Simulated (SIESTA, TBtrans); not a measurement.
# 1 layer of LiF(001) between Al(100) leads: electron transport, first of a series

How does the conductance change along a series of junctions, the first being 1 layer of LiF(001) between Al(100) leads? The current runs along the third cell vector; the first and last atoms are layers of the leads.

Program: SIESTA 5.4.2 and TBtrans 5.4.2. Level of theory: PBE, numerical atomic orbitals (DZP), PseudoDojo norm-conserving files converted to PSML; Green functions with half-infinite leads, in the first sound run; inputs show where later runs differ. Results are calculated unless marked as measured.

## (1) Set-up

The cell holds 15 atoms: 13 Al, 1 F and 1 Li. Cell: a = 2.857 Å, b = 2.857 Å, c = 29.440 Å, α = 90.0°, β = 90.0°, γ = 90.0°. Regions: left electrode layer, 4 atoms (4 Al); scattering region, 7 atoms (5 Al, 1 F and 1 Li); right electrode layer, 4 atoms (4 Al). The structure's axis is c.

As a file:

```cif
data_structure
_symmetry_space_group_name_H-M 'P 1'
_symmetry_Int_Tables_number 1
_cell_length_a 2.8567
_cell_length_b 2.8567
_cell_length_c 29.4400
_cell_angle_alpha 90.000
_cell_angle_beta 90.000
_cell_angle_gamma 90.000
_cell_volume 240.25
loop_
_atom_site_label
_atom_site_type_symbol
_atom_site_fract_x
_atom_site_fract_y
_atom_site_fract_z
_atom_site_occupancy
Al1 Al 0.00000 0.00000 0.03431 1
Al2 Al 0.50000 0.50000 0.10292 1
Al3 Al 0.00000 0.00000 0.17154 1
Al4 Al 0.50000 0.50000 0.24015 1
Al5 Al 0.00000 0.00000 0.30876 1
Al6 Al 0.50000 0.50000 0.37738 1
F7 F 0.50000 0.50000 0.46569 1
Li8 Li 0.00000 0.00000 0.46569 1
Al9 Al 0.50000 0.50000 0.55401 1
Al10 Al 0.00000 0.00000 0.62262 1
Al11 Al 0.50000 0.50000 0.69124 1
Al12 Al 0.00000 0.00000 0.75985 1
Al13 Al 0.50000 0.50000 0.82846 1
Al14 Al 0.00000 0.00000 0.89708 1
Al15 Al 0.50000 0.50000 0.96569 1
```

## (2) The electrode

The half-infinite leads enter through self-energies, which come from the Hamiltonian of one bulk principal layer. This run also gives the lead's Fermi level, to which the junction is matched.

ELEC.fdf

```
SystemLabel ELEC
NumberOfAtoms 4
NumberOfSpecies 3
%block ChemicalSpeciesLabel
  1 13 Al
  2 9 F
  3 3 Li
%endblock ChemicalSpeciesLabel
LatticeConstant 1.0 Ang
%block LatticeVectors
  2.856711 0.000000 0.000000
  0.000000 2.856711 0.000000
  0.000000 0.000000 8.080000
%endblock LatticeVectors
AtomicCoordinatesFormat Ang
%block AtomicCoordinatesAndAtomicSpecies
  0.000000 0.000000 1.010000 1
  1.428356 1.428356 3.030000 1
  0.000000 0.000000 5.050000 1
  1.428356 1.428356 7.070000 1
%endblock AtomicCoordinatesAndAtomicSpecies
XC.Functional GGA
XC.Authors PBE
PAO.BasisSize DZP
PAO.EnergyShift 0.01 Ry
PAO.SplitNorm 0.15
Mesh.Cutoff 300 Ry
ElectronicTemperature 300 K
Spin non-polarized
MaxSCFIterations 200
SCF.MustConverge true
SCF.DM.Tolerance 0.0001
SCF.H.Tolerance 0.001 eV
SCF.Mixer.Method Pulay
SCF.Mixer.Weight 0.05
SCF.Mixer.History 10
WriteMullikenPop 1
PAO.Polarization.NonPerturbative true
%block kgrid.MonkhorstPack
  10 0 0 0.0
  0 10 0 0.0
  0 0 12 0.0
%endblock kgrid.MonkhorstPack
Diag.ParallelOverK true
TS.HS.Save true
TS.DE.Save true
```

Started as:

```bash
OMP_NUM_THREADS=1 mpirun -n 4 siesta ELEC.fdf > s0.lead.out
```

The program printed:

```text
[set-up: chosen lines alone; mixer, timer, moment and ruler lines and repeats of a warning are left out throughout]
                           *  WELCOME TO SIESTA  *
reinit: Reading from file ELEC.fdf
reinit: System Label: ELEC
Semicore shell(s) with  2 electrons included in the valence for Li
%block PAO.Basis                 # Define Basis set
# WARNING: This information might be incomplete!
Al                    3                    # Species label, number of l-shells
 n=3   0   2                         # n, l, Nzeta
   6.130      4.449
   1.000      1.000
 n=3   1   2                         # n, l, Nzeta
   7.969      5.883
   1.000      1.000
 n=3   2   1                         # n, l, Nzeta
   7.969
   1.000
F                     3                    # Species label, number of l-shells
 n=2   0   2                         # n, l, Nzeta
   3.215      2.050
   1.000      1.000
 n=2   1   2                         # n, l, Nzeta
   3.929      2.489
   1.000      1.000
 n=3   2   1                         # n, l, Nzeta
   3.929
   1.000
Li                    3                    # Species label, number of l-shells
 n=1   0   1                         # n, l, Nzeta
   2.447
   1.000
 n=2   0   2                         # n, l, Nzeta
   8.986      6.783
   1.000      1.000
 n=2   1   1                         # n, l, Nzeta
   8.986
   1.000
%endblock PAO.Basis
siesta: System type = bulk
initatomlists: Number of atoms, orbitals, and projectors:      4    52    72
redata: Spin configuration                          = none
redata: Mesh Cutoff                                 =   300.0000 Ry
redata: Max. number of SCF Iter                     =      200
Total number of electrons:    12.000000
siesta: k-grid: Number of k-points = 660
Attempting to read DM from file... Failed...
InitMesh: MESH = 30 x 30 x 90 = 81000
InitMesh: Mesh cutoff (required, used) =   300.000   304.798 Ry
[...]
iscf     Eharris(eV)        E_KS(eV)     FreeEng(eV)     dDmax    Ef(eV) dHmax(eV)
   scf:    1     -239.732857     -251.547858     -251.552398  1.131034 -4.500841  0.074082
   scf:    2     -251.548938     -251.548399     -251.552944  0.003595 -4.502513  0.070202
   scf:    3     -251.557580     -251.553121     -251.557740  0.062953 -4.533149  0.000915
   scf:    4     -251.553123     -251.553122     -251.557741  0.000472 -4.533043  0.000516
   scf:    5     -251.553123     -251.553123     -251.557741  0.000199 -4.533286  0.000025
   scf:    6     -251.553123     -251.553123     -251.557741  0.000006 -4.533297  0.000004
SCF Convergence by DM+H criterion
max |DM_out - DM_in|         :     0.0000064441
max |H_out - H_in|      (eV) :     0.0000042271
SCF cycle converged after 6 iterations
[...]
siesta: E_KS(eV) =             -251.5531
[...]
Max    0.000401    constrained
[...]
siesta: Final energy (eV):
siesta:  Band Struct. =    -109.039020
siesta:       Kinetic =      91.805628
siesta:       Hartree =       0.373623
siesta:         Edftu =       0.000000
siesta:       Eso     =       0.000000
siesta:    Ext. field =       0.000000
siesta:         Exch. =    -100.535441
siesta:         Corr. =     -17.319433
siesta:     Bulk bias =       0.000000
siesta:   Exch.-corr. =    -117.854874
siesta:  Ion-electron =     -83.554681
siesta:       Ion-ion =    -142.322819
siesta:       Ekinion =       0.000000
siesta: D3 dispersion =       0.000000
siesta:         Total =    -251.553123
siesta:         Fermi =      -4.533297
[...]
WARNING: BASIS_ENTHALPY and BASIS_HARRIS_ENTHALPY files are deprecated. They will be removed in future releases.
[...]
Mulliken Atomic Populations:
Atom #   charge [q] valence [e]  Species
     1     0.000000    3.000000  Al
     2    -0.000000    3.000000  Al
     3     0.000000    3.000000  Al
     4    -0.000000    3.000000  Al
--------------------
 Total    -0.000000
[...]
Job completed
Job completed
```

Wall time 13 s (4 MPI ranks of Arm Neoverse V2, shared host); peak memory 0.78 GiB.

This step gave:

```yaml
free_energy: -251.5577 eV
fermi_energy: -4.533 eV
orbitals: 52
largest_coupling_past_the_next_principal_layer: 0 eV
```

SIESTA lists orbital radii in bohr. The longest on the lead's atoms, 7.97 bohr, is 4.22 Å, so two such orbitals overlap up to 8.43 Å; the nearest atoms of layers two apart are 10.30 Å apart. The projectors of the pseudopotentials let the Hamiltonian reach a little farther than the overlap.

A principal layer may touch only the next one. The stored Hamiltonian has no element past the next layer.

## (3) The junction at zero bias, 15 atoms, case layers 1

This step: PBE, numerical atomic orbitals (DZP), PseudoDojo norm-conserving files converted to PSML; periodic run of the junction (SIESTA 5.4.2).

The junction runs as a periodic cell, and its Hamiltonian is saved for the transmission.

DEV.fdf

```
SystemLabel DEV
NumberOfAtoms 15
NumberOfSpecies 3
%block ChemicalSpeciesLabel
  1 13 Al
  2 9 F
  3 3 Li
%endblock ChemicalSpeciesLabel
LatticeConstant 1.0 Ang
%block LatticeVectors
  2.856711 0.000000 0.000000
  0.000000 2.856711 0.000000
  0.000000 0.000000 29.440000
%endblock LatticeVectors
AtomicCoordinatesFormat Ang
%block AtomicCoordinatesAndAtomicSpecies
  0.000000 0.000000 1.010000 1
  1.428356 1.428356 3.030000 1
  0.000000 0.000000 5.050000 1
  1.428356 1.428356 7.070000 1
  0.000000 0.000000 9.090000 1
  1.428356 1.428356 11.110000 1
  1.428356 1.428356 13.710000 2
  0.000000 0.000000 13.710000 3
  1.428356 1.428356 16.310000 1
  0.000000 0.000000 18.330000 1
  1.428356 1.428356 20.350000 1
  0.000000 0.000000 22.370000 1
  1.428356 1.428356 24.390000 1
  0.000000 0.000000 26.410000 1
  1.428356 1.428356 28.430000 1
%endblock AtomicCoordinatesAndAtomicSpecies
XC.Functional GGA
XC.Authors PBE
PAO.BasisSize DZP
PAO.EnergyShift 0.01 Ry
PAO.SplitNorm 0.15
Mesh.Cutoff 300 Ry
ElectronicTemperature 300 K
Spin non-polarized
MaxSCFIterations 200
SCF.MustConverge true
SCF.DM.Tolerance 0.0001
SCF.H.Tolerance 0.001 eV
SCF.Mixer.Method Pulay
SCF.Mixer.Weight 0.05
SCF.Mixer.History 10
WriteMullikenPop 1
PAO.Polarization.NonPerturbative true
%block kgrid.MonkhorstPack
  10 0 0 0.0
  0 10 0 0.0
  0 0 2 0.0
%endblock kgrid.MonkhorstPack
%block TS.Elecs
  Left
  Right
%endblock TS.Elecs
%block TS.Elec.Left
  HS ELEC.TSHS
  DM-init bulk
  chemical-potential Left
  semi-inf-direction -A3
  electrode-position 1
  bulk true
  Eta 0.0001 eV
  Out-of-core true
  tbt.Out-of-core false
%endblock TS.Elec.Left
%block TS.Elec.Right
  HS ELEC.TSHS
  DM-init bulk
  chemical-potential Right
  semi-inf-direction +A3
  electrode-position end -1
  bulk true
  Eta 0.0001 eV
  Out-of-core true
  tbt.Out-of-core false
%endblock TS.Elec.Right
%block TS.ChemPots
  Left
  Right
%endblock TS.ChemPots
%block TS.ChemPot.Left
  mu V/2
  contour.eq
    begin
      C-Left
      T-Left
    end
%endblock TS.ChemPot.Left
%block TS.Contour.C-Left
  part circle
  from -70.0 eV + V/2 to -10 kT + V/2
  points 40
  method g-legendre
%endblock TS.Contour.C-Left
%block TS.Contour.T-Left
  part tail
  from prev to inf
  points 10
  method g-fermi
%endblock TS.Contour.T-Left
%block TS.ChemPot.Right
  mu -V/2
  contour.eq
    begin
      C-Right
      T-Right
    end
%endblock TS.ChemPot.Right
%block TS.Contour.C-Right
  part circle
  from -70.0 eV - V/2 to -10 kT - V/2
  points 40
  method g-legendre
%endblock TS.Contour.C-Right
%block TS.Contour.T-Right
  part tail
  from prev to inf
  points 10
  method g-fermi
%endblock TS.Contour.T-Right
TS.Elecs.Neglect.Principal true
TS.Contours.Eq.Pole 2.5 eV
%block TS.Contours.nEq
  neq
%endblock TS.Contours.nEq
%block TS.Contour.nEq.neq
  part line
  from -|V|/2 - 5 kT to |V|/2 + 5 kT
  delta 0.02 eV
  method mid-rule
%endblock TS.Contour.nEq.neq
Diag.ParallelOverK true
SaveElectrostaticPotential true
DM.UseSaveDM true
SolutionMethod diagon
TS.HS.Save true
```

Started as:

```bash
OMP_NUM_THREADS=1 mpirun -n 4 siesta DEV.fdf > s0.scf0.out
```

The program printed:

```text
[set-up: chosen lines alone; mixer, timer, moment and ruler lines and repeats of a warning are left out throughout]
                           *  WELCOME TO SIESTA  *
reinit: Reading from file DEV.fdf
reinit: System Label: DEV
Semicore shell(s) with  2 electrons included in the valence for Li
# WARNING: This information might be incomplete!
siesta: System type = bulk
initatomlists: Number of atoms, orbitals, and projectors:     15   188   255
redata: Spin configuration                          = none
redata: Mesh Cutoff                                 =   300.0000 Ry
redata: Max. number of SCF Iter                     =      200
Total number of electrons:    49.000000
siesta: k-grid: Number of k-points = 116
Attempting to read DM from file... Failed...
InitMesh: MESH = 30 x 30 x 320 = 288000
InitMesh: Mesh cutoff (required, used) =   300.000   304.798 Ry
[...]
iscf     Eharris(eV)        E_KS(eV)     FreeEng(eV)     dDmax    Ef(eV) dHmax(eV)
   scf:    1    -1643.338190    -1684.062769    -1684.075003  1.304393 -4.575727 18.083891
   scf:    2    -1642.849510    -1673.857492    -1673.870206  0.051271 -4.647050 28.530355
   scf:    3    -1683.867508    -1685.877032    -1685.889924  0.031597 -4.608493  7.398305
   scf:    4    -1686.250998    -1686.096258    -1686.109549  0.006932 -4.618854  5.014138
   scf:    5    -1686.367838    -1686.271673    -1686.285618  0.016468 -4.641606  1.949469
   scf:    6    -1686.348087    -1686.327506    -1686.341389  0.016320 -4.661719  0.918148
   scf:    7    -1686.336297    -1686.332767    -1686.346677  0.001838 -4.663777  0.590205
   scf:    8    -1686.133369    -1686.275836    -1686.289927  0.016274 -4.682997  2.311337
   scf:    9    -1686.363778    -1686.329830    -1686.343865  0.002269 -4.680243  1.102807
   scf:   10    -1686.351673    -1686.342715    -1686.356820  0.012270 -4.690528  0.613658
   scf:   11    -1686.337644    -1686.344147    -1686.358412  0.006364 -4.695777  0.428194
   scf:   12    -1686.349325    -1686.348030    -1686.362282  0.001943 -4.695307  0.089827
   scf:   13    -1686.348174    -1686.348150    -1686.362389  0.000714 -4.694787  0.044511
   scf:   14    -1686.348168    -1686.348159    -1686.362406  0.000529 -4.694873  0.036098
   scf:   15    -1686.348171    -1686.348166    -1686.362429  0.001201 -4.694947  0.015023
   scf:   16    -1686.348162    -1686.348164    -1686.362432  0.000357 -4.695028  0.010798
   scf:   17    -1686.348160    -1686.348162    -1686.362434  0.000304 -4.695103  0.008586
   scf:   18    -1686.348163    -1686.348163    -1686.362434  0.000043 -4.695070  0.008315
   scf:   19    -1686.348157    -1686.348160    -1686.362434  0.000233 -4.695111  0.005764
   scf:   20    -1686.348160    -1686.348160    -1686.362435  0.000208 -4.694955  0.001256
   scf:   21    -1686.348161    -1686.348160    -1686.362435  0.000015 -4.694944  0.000844
SCF Convergence by DM+H criterion
max |DM_out - DM_in|         :     0.0000145804
max |H_out - H_in|      (eV) :     0.0008440361
SCF cycle converged after 21 iterations
[...]
siesta: E_KS(eV) =            -1686.3482
[...]
Max    0.153692    constrained
[...]
siesta: Final energy (eV):
siesta:  Band Struct. =    -580.817063
siesta:       Kinetic =     880.037072
siesta:       Hartree =    1050.971277
siesta:         Edftu =       0.000000
siesta:       Eso     =       0.000000
siesta:    Ext. field =       0.000000
siesta:         Exch. =    -512.268023
siesta:         Corr. =     -66.661686
siesta:     Bulk bias =       0.000000
siesta:   Exch.-corr. =    -578.929709
siesta:  Ion-electron =   -2952.337355
siesta:       Ion-ion =     -86.089446
siesta:       Ekinion =       0.000000
siesta: D3 dispersion =       0.000000
siesta:         Total =   -1686.348160
siesta:         Fermi =      -4.694944
siesta: Atomic forces (eV/Ang):
siesta:      1    0.000001    0.000001    0.048376
siesta:      2   -0.000001   -0.000001   -0.022520
siesta:      3    0.000001    0.000001   -0.035074
siesta:      4   -0.000001   -0.000001   -0.153389
siesta:      5    0.000001    0.000001    0.041832
siesta:      6   -0.000001   -0.000001    0.110966
siesta:      7   -0.000001   -0.000001   -0.000453
siesta:      8    0.000001    0.000001   -0.003048
siesta:      9   -0.000001   -0.000001   -0.111189
siesta:     10    0.000001    0.000001   -0.041608
siesta:     11   -0.000001   -0.000001    0.153692
siesta:     12    0.000001    0.000001    0.034626
siesta:     13   -0.000001   -0.000001    0.022755
siesta:     14    0.000001    0.000001   -0.048490
siesta:     15   -0.000001   -0.000001   -0.000292
siesta: ----------------------------------------
siesta:    Tot   -0.000000   -0.000000   -0.003815
[...]
WARNING: BASIS_ENTHALPY and BASIS_HARRIS_ENTHALPY files are deprecated. They will be removed in future releases.
[...]
Mulliken Atomic Populations:
Atom #   charge [q] valence [e]  Species
     1    -0.001429    3.001429  Al
     2     0.002174    2.997826  Al
     3     0.013676    2.986324  Al
     4     0.036559    2.963441  Al
     5    -0.050453    3.050453  Al
     6     0.085648    2.914352  Al
     7    -0.266773    7.266773  F
     8     0.095701    2.904299  Li
     9     0.085634    2.914366  Al
    10    -0.050454    3.050454  Al
    11     0.036562    2.963438  Al
    12     0.013675    2.986325  Al
    13     0.002169    2.997831  Al
    14    -0.001431    3.001431  Al
    15    -0.001259    3.001259  Al
--------------------
 Total     0.000000
[...]
Job completed
Job completed
```

It took 67 s on 4 MPI ranks; peak memory 1.2 GiB.

This step gave:

```
free energy  : -1686.3624 eV
Fermi energy : -4.695 eV
orbitals     : 188
lead step    : 0.02466 eV
```

This run is periodic; the leads' self-energies come in only at the next step. Counted from each run's Fermi level, the end layer's on-site energies lie 0.025 eV from those of the bulk electrode, a small step on average.

(Part 1 of 4 ends here.)

[Logs are printed without paths, hosts, clocks, repeated set-up lines and the standing remarks that a program may print on its own settings, such as how far it seeks lower states.]

[Hosts, paths, dates, database ids (printed as entryN), source tags and the programs' standing remarks are cut or masked in the printed files.]

[The hand estimate by Mott's formula is printed only where it lies within 25 % of the full integral.]
